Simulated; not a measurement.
# Al(111) with 4 thermally displaced layers, 2x2: scattering by thermal displacements, part 2 of 2

Wanted: the phonon-limited resistivity of Al at 80 K by the Landauer route. The measured value for the pure metal at this temperature is 0.245 µΩ cm (CRC Handbook of Chemistry and Physics, 84th ed., 2003, Electrical Resistivity of Pure Metals).

unnamed code; plane-wave DFT, PBE, PAW files; ballistic transport by layer matching (Landauer), zero bias; PAW set soft_1.

So far. Step 3 (With 8 displaced layers): Over the solved energies the transmission per spin lies between 4.96 and 5.24, out of 5.45 channels of the lead on average (up to 5.59).

### 4. With 12 displaced layers

Each atom of 12 layers is moved at random, by amounts drawn from a normal law 0.0621 Å wide in each direction from the Debye model (428 K) at 80 K. A fresh draw is used; the growth of the resistance with length is what counts.

System of this step: Al(111) with 12 thermally displaced layers, 2x2. The cell holds 72 atoms: 72 Al. Cell: a = 5.725 Å, b = 5.725 Å, c = 42.068 Å, α = 90.0°, β = 90.0°, γ = 120.0°. It derives from Al. Regions: lead, 24 atoms (24 Al); scattering region, 48 atoms (48 Al). The structure is stacked along c, and the current runs across the ab planes.

input.yaml

```yaml
crystal:
  lattice:
    - [5.7246940741, 0.0, 0.0]
    - [-2.862347037, 4.957730497, 0.0]
    - [0.0, 0.0, 42.0677382451]
  atoms:
    - { symbol: Al, position: [0.0, 0.0, 0.0277777778] }
    - { symbol: Al, position: [0.0, 0.5, 0.0277777778] }
    - { symbol: Al, position: [0.5, 0.0, 0.0277777778] }
    - { symbol: Al, position: [0.5, 0.5, 0.0277777778] }
    - { symbol: Al, position: [0.1666666667, 0.3333333333, 0.0833333333] }
    - { symbol: Al, position: [0.1666666667, 0.8333333333, 0.0833333333] }
    - { symbol: Al, position: [0.6666666667, 0.3333333333, 0.0833333333] }
    - { symbol: Al, position: [0.6666666667, 0.8333333333, 0.0833333333] }
    - { symbol: Al, position: [0.3333333333, 0.1666666667, 0.1388888889] }
    - { symbol: Al, position: [0.3333333333, 0.6666666667, 0.1388888889] }
    - { symbol: Al, position: [0.8333333333, 0.1666666667, 0.1388888889] }
    - { symbol: Al, position: [0.8333333333, 0.6666666667, 0.1388888889] }
    - { symbol: Al, position: [0.9934775412, 0.9988397469, 0.1948161097] }
    - { symbol: Al, position: [0.9842658004, 0.4758887122, 0.1943376726] }
    - { symbol: Al, position: [0.5092424248, 0.0135927307, 0.1952980284] }
    - { symbol: Al, position: [0.4884784672, 0.4909282422, 0.1974143718] }
    - { symbol: Al, position: [0.1863573001, 0.3562884542, 0.2531454806] }
    - { symbol: Al, position: [0.1602010866, 0.8381622681, 0.2506767753] }
    - { symbol: Al, position: [0.6761371655, 0.3401254927, 0.2502984623] }
    - { symbol: Al, position: [0.6591406789, 0.8145011187, 0.2497556798] }
    - { symbol: Al, position: [0.3260083348, 0.1682470349, 0.3048649258] }
    - { symbol: Al, position: [0.3451803013, 0.6769328964, 0.3060115364] }
    - { symbol: Al, position: [0.8373477348, 0.167831653, 0.3048940969] }
    - { symbol: Al, position: [0.8284415284, 0.6604542784, 0.3061286656] }
    - { symbol: Al, position: [0.0037961256, 0.0072858576, 0.359148516] }
    - { symbol: Al, position: [0.0048567812, 0.4904404261, 0.360026476] }
    - { symbol: Al, position: [0.4943261082, 0.9929385824, 0.3615411428] }
    - { symbol: Al, position: [0.4870652442, 0.4865952536, 0.3598617448] }
    - { symbol: Al, position: [0.1811852086, 0.3338880637, 0.4149420649] }
    - { symbol: Al, position: [0.1570065466, 0.8138312249, 0.4193101011] }
    - { symbol: Al, position: [0.6531192477, 0.3393339816, 0.4174696761] }
    - { symbol: Al, position: [0.652809098, 0.8370969753, 0.4181396261] }
    - { symbol: Al, position: [0.3400444983, 0.1699382239, 0.4736241677] }
    - { symbol: Al, position: [0.3371882668, 0.6708833944, 0.4720350519] }
    - { symbol: Al, position: [0.8342917738, 0.1548674327, 0.4733917648] }
    - { symbol: Al, position: [0.8210133588, 0.6529965042, 0.4727617449] }
    - { symbol: Al, position: [0.0244033126, 0.0120535981, 0.5270160925] }
    - { symbol: Al, position: [0.0047307133, 0.4943069791, 0.5275945841] }
    - { symbol: Al, position: [0.4864498901, 0.9709561714, 0.528060819] }
    - { symbol: Al, position: [0.4844533386, 0.4912588613, 0.5255999016] }
    - { symbol: Al, position: [0.1442934917, 0.3215105325, 0.5845528534] }
    - { symbol: Al, position: [0.1845930754, 0.8330174146, 0.5849460578] }
    - { symbol: Al, position: [0.6518189801, 0.3093688182, 0.5835547807] }
    - { symbol: Al, position: [0.6688179191, 0.8279610876, 0.5837797598] }
    - { symbol: Al, position: [0.334137315, 0.155844785, 0.6367074031] }
    - { symbol: Al, position: [0.3296089792, 0.6640212507, 0.6383679571] }
    - { symbol: Al, position: [0.8548637904, 0.1882950591, 0.6382734443] }
    - { symbol: Al, position: [0.8468163121, 0.6784602223, 0.6399423184] }
    - { symbol: Al, position: [0.0089307661, 0.9951212471, 0.6955372396] }
    - { symbol: Al, position: [0.0270116708, 0.5100730801, 0.6935287768] }
    - { symbol: Al, position: [0.5145078198, 0.015822574, 0.6949894876] }
    - { symbol: Al, position: [0.5035548827, 0.5193408491, 0.6925983677] }
    - { symbol: Al, position: [0.1720298195, 0.33313059, 0.7482367926] }
    - { symbol: Al, position: [0.1820836168, 0.8376937287, 0.7482764796] }
    - { symbol: Al, position: [0.6704934208, 0.3279236879, 0.7471893213] }
    - { symbol: Al, position: [0.6608404792, 0.8366366662, 0.7509390201] }
    - { symbol: Al, position: [0.3354135369, 0.1672327613, 0.806249795] }
    - { symbol: Al, position: [0.3384191801, 0.6814185219, 0.8057751196] }
    - { symbol: Al, position: [0.8399129274, 0.1734449982, 0.8039939727] }
    - { symbol: Al, position: [0.8352144374, 0.6858257555, 0.8060508523] }
    - { symbol: Al, position: [0.0, 0.0, 0.8611111111] }
    - { symbol: Al, position: [0.0, 0.5, 0.8611111111] }
    - { symbol: Al, position: [0.5, 0.0, 0.8611111111] }
    - { symbol: Al, position: [0.5, 0.5, 0.8611111111] }
    - { symbol: Al, position: [0.1666666667, 0.3333333333, 0.9166666667] }
    - { symbol: Al, position: [0.1666666667, 0.8333333333, 0.9166666667] }
    - { symbol: Al, position: [0.6666666667, 0.3333333333, 0.9166666667] }
    - { symbol: Al, position: [0.6666666667, 0.8333333333, 0.9166666667] }
    - { symbol: Al, position: [0.3333333333, 0.1666666667, 0.9722222222] }
    - { symbol: Al, position: [0.3333333333, 0.6666666667, 0.9722222222] }
    - { symbol: Al, position: [0.8333333333, 0.1666666667, 0.9722222222] }
    - { symbol: Al, position: [0.8333333333, 0.6666666667, 0.9722222222] }
kpoints:
  mp_grid: { grid: [5, 5, 1] }
hamiltonian:
  xc: pbe
  pseudopotentials: { kind: paw, paw: { folder: soft_1 } }
scf:
  occupations: { method: fermi_dirac, width: 0.1 }
output:
  transmission:
    leads: [[0, 4]]
    kmesh: [10, 10]
    e_range: [-0.05, 0.05]
    de: 0.05
  write_potential: true
  write_density: true
  volumetric_format: npy
```

Launch:

```console
> dft run input.yaml --threads 4 --pin off --max-ram 15360MiB --backend cpu --events-out ev --progress --plain --runs-dir out
```

Numbers of over 12 decimals in the logs are rounded to 6 here.

The program printed:

```text
[...]
Crystal: 72 atoms, lattice volume = 1193.945 Å³
Basis set: ecut = 420 eV, 23469 PW (Γ)
Bands: 180, of which v1, the nominal top of the filled ones, is band 108 counted from 1 (107 counted from 0)
Symmetry: 1 space group operations
[...]
k-points: 13 of 25 (time reversal used)
[...]
SCF iter   1: F=—  HF=-38701.939335 eV  |F-HF|=—  |Δ(HF+E_count)|=         —  Δρ=2.30e-2  dr2=9.05e0  ethr=3.10e-3  ⟨swp⟩=6.5  Hψ=10737  notcnv=0  defer=86
[...]
SCF iter   7: F=-38699.217770 eV  HF=-38699.217770 eV  |F-HF|=2.33e-8  |Δ(HF+E_count)|=   5.03e-9  Δρ=1.23e-6  dr2=3.98e-8  ethr=4.63e-11  ⟨swp⟩=13.2  Hψ=10309  notcnv=0
SCF 1 converged in 7 iterations: F = -38699.217770 eV  dr2 = 3.98e-8
[...]
transmission: 273 of 2704 steps passed
transmission: 549 of 2704 steps passed
[...]
transmission: 2704 of 2704 steps passed
SCF converged after 7 iterations
Free energy (F): -38699.217770 eV
[...]
Internal energy: -38697.981509 eV  (E = F + TS)
E sigma→0 (E₀):  -38698.599640 eV
Entropy (-TS):   -1.236261 eV (-17.170 meV/atom)
Fermi energy:    7.959441 eV
[...]
--- Band table (eV; the first three rows and the last of 13) ---
  k-point 0: bands = [... 104 lower, 6.6000, 6.6205, 6.6415, 6.8360, 6.8469, 6.8517, 6.8689, 6.8812, ... 68 higher]
  k-point 1: bands = [... 104 lower, 6.9240, 6.9537, 7.1243, 7.1545, 7.1757, 7.1856, 7.2362, 7.4253, ... 68 higher]
  k-point 2: bands = [... 104 lower, 8.0156, 8.0489, 8.0739, 8.0883, 8.1117, 8.1220, 8.1563, 8.1770, ... 68 higher]
  k-point 12: bands = [... 104 lower, 7.7319, 7.9049, 7.9373, 7.9744, 7.9956, 8.0104, 8.0303, 8.0551, ... 68 higher]
--- Transmission ---
  basis      : 253 plane waves across, 52 finite elements along
  points     : 52, standing for a mesh of 10 x 10
[...]
channels       : 5.590000e0 a spin
[...]
junction   : crystal 0 to crystal 0, 0.70 to 40.43 Å
    transmission   : 5.074874e0 a spin
[...]
```

Elapsed: 13 min, on 4 threads of Arm Neoverse V1, shared host; peak memory 4.9 GiB.

This step gave:

- free energy: -38699.2178 eV
- energy at zero smearing: -38698.5996 eV
- Fermi energy: 7.959 eV
- transmission per spin nearest the Fermi level: 5.075
- open channels per spin nearest the Fermi level: 5.59
- step of the lead's potential: 2.7 meV

Per spin. Table of transmission, zone mean by energy, zero at the Fermi level:

```tsv
energy (eV)	transmission, zone mean
-0.0500	4.91
0.0000	5.07
0.0500	5.10
```

Over the solved energies the transmission per spin lies between 4.91 and 5.10, out of 5.49 channels of the lead on average (up to 5.59).

### 5. The fit

This step: plane-wave DFT, PBE, PAW files; ballistic transport by layer matching (Landauer), zero bias; resistivity from the slope of the area resistance; PAW set soft_1.

Numbers from this step:

* resistivity: 2.359 µΩ cm
* intercept: -0.003003 fΩ m²
* scatter about the fit: 0.002772 fΩ m²

Resistance, by row:

```tsv
run	length (Å)	T	channels N	RA (fΩ m²)
n4	9.348	5.296	5.43	0.01709
n8	18.7	5.108	5.45	0.04503
n12	28.05	5.029	5.49	0.06121
```

Area resistance against length of the displaced region:

```tsv
length of the displaced region (Å)	area resistance (fΩ m²)
9.35	0.0171
18.70	0.0450
28.05	0.0612
```

The area resistance goes from 0.017 to 0.061 fΩ m² between 9.3 and 28.0 Å, a slope of 2.4 µΩ cm.

By hand from the end points: (0.06121 − 0.01709) fΩ m² / (28.05 − 9.35) Å = 2.4 µΩ cm, since 1 fΩ m² per Å is 1000 µΩ cm.

### 6. Outcome

| Item | Value |
| --- | --- |
| resistivity from the slope | 2.36 µΩ cm |
| area resistance over 9.35 Å | 0.0171 fΩ m² |
| area resistance over 18.7 Å | 0.0450 fΩ m² |
| area resistance over 28.0 Å | 0.0612 fΩ m² |

What this shows: The slope gives 2.4 µΩ cm. The points scatter by 0.0028 fΩ m² about the line, with one random draw a length in a 2x2 cell, so the slope is a rough value. The mean square of the displacements drawn is 0.75, 0.94 and 0.81 of the nominal one at the three lengths; with each resistance scaled back by that, the slope is 2.8 µΩ cm, the value used below. The lead's own channel count moves between the runs (5.43, 5.45 and 5.49), which shifts RA and the slope too. Read with a model of isotropic scattering on a spherical Fermi surface and the lead's 1.5×10¹⁵ S/m², this slope means a mean free path near 212 Å; over these lengths the model's slope is 1.18 times its bulk resistivity, which would be 2.4 µΩ cm. This far under the Debye temperature the model doesn't describe a real metal: frozen displacements count zero-point motion as scattering and turn electrons through all angles, while in the metal the short-wave phonons freeze out. The measured value is 0.245 µΩ cm (CRC Handbook of Chemistry and Physics, 84th ed., 2003, Electrical Resistivity of Pure Metals); the scaled slope is 12 times that and the corrected value 9.8: clearly high.

[Logs are printed without paths, hosts, clocks, repeated set-up lines and the standing remarks that a program may print on its own settings, such as how far it seeks lower states.]

[Hosts, paths, dates, database ids (printed as entryN), source tags and the programs' standing remarks are cut or masked in the printed files.]
